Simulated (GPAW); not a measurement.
# A GW run on KBr (honeycomb monolayer) in GPAW, with inputs changed

What do changed inputs do to GW on KBr (honeycomb monolayer)?

Main program and level: GPAW 26.7.0; PBE and many-body steps on it, plane waves.

**1. The starting structure**

The cell holds 2 atoms: 1 K and 1 Br. Its edges and angles: a = 5.429 Å, b = 5.429 Å, c = 11.400 Å, α = 90.0°, β = 90.0°, γ = 120.0°. Vacuum lies along c.

As a file:

```xyz
2
Lattice="5.4286 0.0000 0.0000 -2.7143 4.7013 0.0000 0.0000 0.0000 11.4000" Properties=species:S:1:pos:R:3
K     0.0000    3.1342    5.6997
Br    2.7143    1.5671    5.6997
```

The structure was relaxed with PBE. The runs that relaxed it are not among those shown.

**2. Base**

This step: GPAW 26.7.0; G0W0 on PBE, plane waves, PAW.

Now the one-shot GW correction: screening in the RPA, then the self-energy of the levels asked for.

Contents of run.py:

```python
import json
import numpy as np
from gpaw.mpi import world
from gpaw.response.g0w0 import G0W0

gw = G0W0('full.gpw',
    filename='gw',
    kpts=[0, 4],
    bands=(6, 10),
    ecut=24,
    nbands=77,
    truncation='2D',
    integrate_gamma='sphere',
    q0_correction=True,
    frequencies={'type': 'nonlinear', 'domega0': 0.15, 'omega2': 15.0},
    eta=0.1,
    nblocksmax=True)
gw.calculate()
res = {mode: {k: v for k, v in r.items() if k != 'sigma_eskwn'}
       for mode, r in gw.all_results.items()}

if world.rank == 0:
    with open('result.json', 'w') as f:
        json.dump(res, f, default=lambda x: x.tolist())
```

Launch:

```
$ mpirun -n 8 gpaw python run.py
```

Numbers of over 12 decimals in the logs are rounded to 6 here.

The log of the run:

```text
Using integrator: PointIntegrator
NonLinearFrequencyDescriptor(from 0.000 to 54.458 eV, 146 points)
Nonperiodic BCs:  [False False  True]
Using integrator: PointIntegrator
NonLinearFrequencyDescriptor(from 0.000 to 54.458 eV, 146 points)
Nonperiodic BCs:  [False False  True]
Applying analytical 2D correction to W:
    Evaluating Gamma point contribution to W on a 13x13x1 grid
  ___  _ _ _
 |   || | | |
 | | || | | |
 |__ ||_____|
 |___|

BZ k-points: Symmetries present (total): 6

  [... matrices ...]
36 k-points: 6 x 6 x 1 Monkhorst-Pack grid + [1/12,1/12,0.000000]
7 k-points in the irreducible part of the Brillouin zone
       k-points in crystal coordinates                weights
   0:     0.00000000    0.00000000    0.00000000          1/36
   1:     0.16666667    0.00000000    0.00000000          6/36
   2:     0.33333333   -0.16666667    0.00000000          6/36
   3:     0.33333333    0.00000000    0.00000000          6/36
   4:     0.33333333    0.33333333    0.00000000          2/36
   5:     0.50000000    0.33333333    0.00000000         12/36
   6:     0.50000000    0.50000000    0.00000000          3/36

Distributing spins, k-points and bands (1 x 2 x 4) over 1 process
Number of blocks: 8

Quasi particle states:
k-points (IBZ indices): [0, 4]
Band range: (6, 10)
  [... matrices ...]
Computational parameters:
Plane wave cut-off: 24 eV
Number of bands: 77
Coulomb cutoff: 2D
Broadening: 0.1 eV

fxc modes: GW
Kernel: RPA
Using full-frequency real axis integration
Summing all q:

Calculating screened Coulomb potential
2D Coulomb truncation
NonLinearFrequencyDescriptor(from 0.000 to 54.458 eV, 146 points)
Removing empty qpoint cache files...

Calculating chi0 body with:
    Ground state adapter containing:
    Number of spins: 1
    Number of kpoints: 36
    Number of irreducible kpoints: 7
    Number of completely occupied states: 8
    Number of partially occupied states: 8
    Occupied states memory: 4.9833984375 M / cpu

    Linear response parametrization:
    q_c: [1.3877787807814457e-17, 1.3877787807814457e-17, 0.0]
    Number of frequency points: 146
    Planewave cutoff: 24.0
    Number of bands: 77
    Number of planewaves: 69
    Broadening (eta): 0.1
    comm.size: 8
    kncomm.size: 1
    blockcomm.size: 8

    Memory estimate of potentially large arrays:
        chi0_wGG: 1.325809 M / cpu
Integrating chi0 body.

Symmetries of q_c:
    Direct symmetries (Uq -> q): 6
    Indirect symmetries (TUq -> q): 6
In total 12 allowed symmetries.

  [... matrices ...]
7 groups of equivalent kpoints. 80.555556% reduction.

Integral kind: spectral function
Integrating chi0 head and wings.

Symmetries of q_c:
    Direct symmetries (Uq -> q): 6
    Indirect symmetries (TUq -> q): 6
In total 12 allowed symmetries.

  [... matrices ...]
7 groups of equivalent kpoints. 80.555556% reduction.

Integral kind: spectral function wings

Calculating chi0 body with:
    Ground state adapter containing:
    Number of spins: 1
    Number of kpoints: 36
    Number of irreducible kpoints: 7
    Number of completely occupied states: 8
    Number of partially occupied states: 8
[... the further q-points ...]

Results:
f:      Occupation numbers
eps:     KS-eigenvalues [eV]
vxc:     KS vxc [eV]
exx:     Exact exchange [eV]
sigma:   Self-energies [eV]
dsigma:  Self-energy derivatives
Z:       Renormalization factors
qp:      QP-energies [eV]

k-point 0 (0): (0.000, 0.000, 0.000)                GW
band       f     eps     vxc     exx   sigma  dsigma       Z      qp
                                                                   GW
   6   1.000  -4.701 -14.786 -18.769   1.503  -0.189   0.841  -6.786
   7   1.000  -4.519 -14.136 -18.201   1.405  -0.189   0.841  -6.756
   8   0.000  -0.154  -4.119  -1.675  -1.162  -0.080   0.926   1.034
   9   0.000   1.423  -3.209  -1.385  -0.761  -0.071   0.934   2.416

k-point 1 (4): (0.333, 0.333, 0.000)                GW
band       f     eps     vxc     exx   sigma  dsigma       Z      qp
                                                                   GW
   6   1.000  -4.706 -14.654 -18.680   1.483  -0.193   0.838  -6.837
   7   1.000  -4.490 -14.312 -18.369   1.423  -0.183   0.846  -6.717
   8   0.000   1.836  -5.742  -2.617  -1.286  -0.104   0.906   3.503
   9   0.000   2.031  -4.762  -1.931  -1.152  -0.091   0.916   3.568
```

The job ended after 57 s (8 MPI ranks of Arm Neoverse N1, shared host; peak memory 3.2 GiB; 7.5 min of CPU time).

This step gave:

* G0W0 gap on the points computed: 7.750 eV
* least direct G0W0 gap on the computed points: 7.790 eV
* Z at the valence top: 0.8455
* Z at the conduction bottom: 0.9263
* starting gap on the mesh: 4.336 eV
* k of the valence top: 0.3333, 0.3333, 0
* k of the conduction bottom: 0, 0, 0

The gap on the mesh goes from 4.34 eV to 7.75 eV, a correction of +3.41 eV.

**3. Point outside the list**

run.py, as its differences from that of step 2:

```diff
@@ -7,6 +7,6 @@
     filename='gw',
-    kpts=[0, 4],
+    kpts=[12],
     bands=(6, 10),
-    ecut=24,
-    nbands=77,
+    ecut=32,
+    nbands=119,
     truncation='2D',
```

Launch:

```
$ mpirun -n 8 gpaw python run.py
```

The log of the run:

```text
Using integrator: PointIntegrator
NonLinearFrequencyDescriptor(from 0.000 to 62.662 eV, 154 points)
Nonperiodic BCs:  [False False  True]
Using integrator: PointIntegrator
NonLinearFrequencyDescriptor(from 0.000 to 62.662 eV, 154 points)
Nonperiodic BCs:  [False False  True]
Applying analytical 2D correction to W:
    Evaluating Gamma point contribution to W on a 13x13x1 grid
  ___  _ _ _
 |   || | | |
 | | || | | |
 |__ ||_____|
 |___|

--- the script ended with ---
IndexError: index 12 is out of bounds for axis 0 with size 7
```

Run time: 13 s. Hardware: 8 MPI ranks; peak memory 1.4 GiB.

The run stopped with an error after 13 s.

The program's words: IndexError: index 12 is out of bounds for axis 0 with size 7

The fault put into this input: point outside the list.

**4. Side by side**

Times are wall times on 8 MPI ranks of Arm Neoverse N1, shared host, good to a factor of about two.

| run | mesh | bands | screening cutoff (eV) | DFT gap (eV) | gap on the mesh (eV) | direct (eV) | time |
| --- | --- | --- | --- | --- | --- | --- | --- |
| base | 6×6×1 | 77 | 24 | 4.336 | 7.750 | 7.790 | 57 s |

**5. Results**

| Quantity | Value |
| --- | --- |
| base | 7.750 eV |
| known limits | not at the basis limit; no spin-orbit coupling |

In words: Bands and cutoff are finite, so the gap is not at the basis limit. The miss can reach some tenths of an eV and take either sign; the mesh is an error of its own. These stock PAW sets were not made for GW; the filled d or f shell of Br lies in the frozen core, which bears on start and correction. In the G0W0 run levels were corrected at 2 k points alone, so a gap called «on the mesh» is the least over those, and an edge elsewhere would be missed. Mesh or cutoff lie under what a gap needs, so these runs test behaviour and cost; their gaps are not to be quoted. The many-body steps are scalar-relativistic: spin-orbit coupling is not in them.

[Paths, hosts, dates, memory and timing lines, banners, echoed tables and standing remarks are left out of the program output.]

[Logs are printed without paths, hosts, clocks, repeated set-up lines and the standing remarks that a program may print on its own settings, such as how far it seeks lower states.]

[Runs of the session that timed out or met a known fault of the program may be left out.]

[Hosts, paths, dates, database ids (printed as entryN), source tags and the programs' standing remarks are cut or masked in the printed files.]
